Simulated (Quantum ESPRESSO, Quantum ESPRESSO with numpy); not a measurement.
```xyz
8
Lattice="3.078 0.000 0.000 -1.539 2.665 0.000 0.000 0.000 10.075" Properties=species:S:1:pos:R:3 pbc="T T T" subject="SiC (4H polytype, cell built by hand): band edges, effective masses and transport" method="DFT PBEsol, scalar-relativistic, plane waves, GBRV ultrasoft pseudopotentials" program="Quantum ESPRESSO 7.5 and Quantum ESPRESSO with numpy post-processing" settings_of_one_run="cutoff 45 Ry, 9×9×4 k-mesh, fixed occupations, SCF threshold 1.00e-11 Ry" cost="6 runs, 2.9 min in all on 4 MPI ranks of Arm Neoverse V2, shared host (the runs of this entry)" notes="Semilocal functionals usually give gaps that are too small, and light masses that are too light along with them. The cell was built by hand with ideal stacking and relaxed free-standing, without a substrate." gap="2.119 eV, indirect" valence_band_maximum="Γ" conduction_band_minimum="M" electron_masses_m="0.275, 0.306, 0.556" electron_valleys="3" hole_masses_along_100_from_the_top_branch_down_m="3.5, 0.31, 1.47" hole_masses_along_001_from_the_top_branch_down_m="1.61, 1.61, 0.202" seebeck_coefficient_at_300_k_n_type_1e19_cm_minus3_x_y_z="-275, -275, -258 µV/K" seebeck_coefficient_at_300_k_p_type_1e19_cm_minus3_x_y_z="412, 412, 422 µV/K"
Si    1.539    0.888   -0.001
Si    0.000    0.000    2.517
Si    0.000    1.777    5.037
Si    0.000    0.000    7.555
C     1.539    0.888    1.894
C     0.000    0.000    4.406
C     0.000    1.777    6.931
C     0.000    0.000    9.443
```

[Launcher and loader lines and one remark on files are left out of these logs.]

[Logs are printed without paths, hosts, clocks, repeated set-up lines and the standing remarks that a program may print on its own settings, such as how far it seeks lower states.]

[Hosts, paths, dates, database ids (printed as entryN), source tags and the programs' standing remarks are cut or masked in the printed files.]
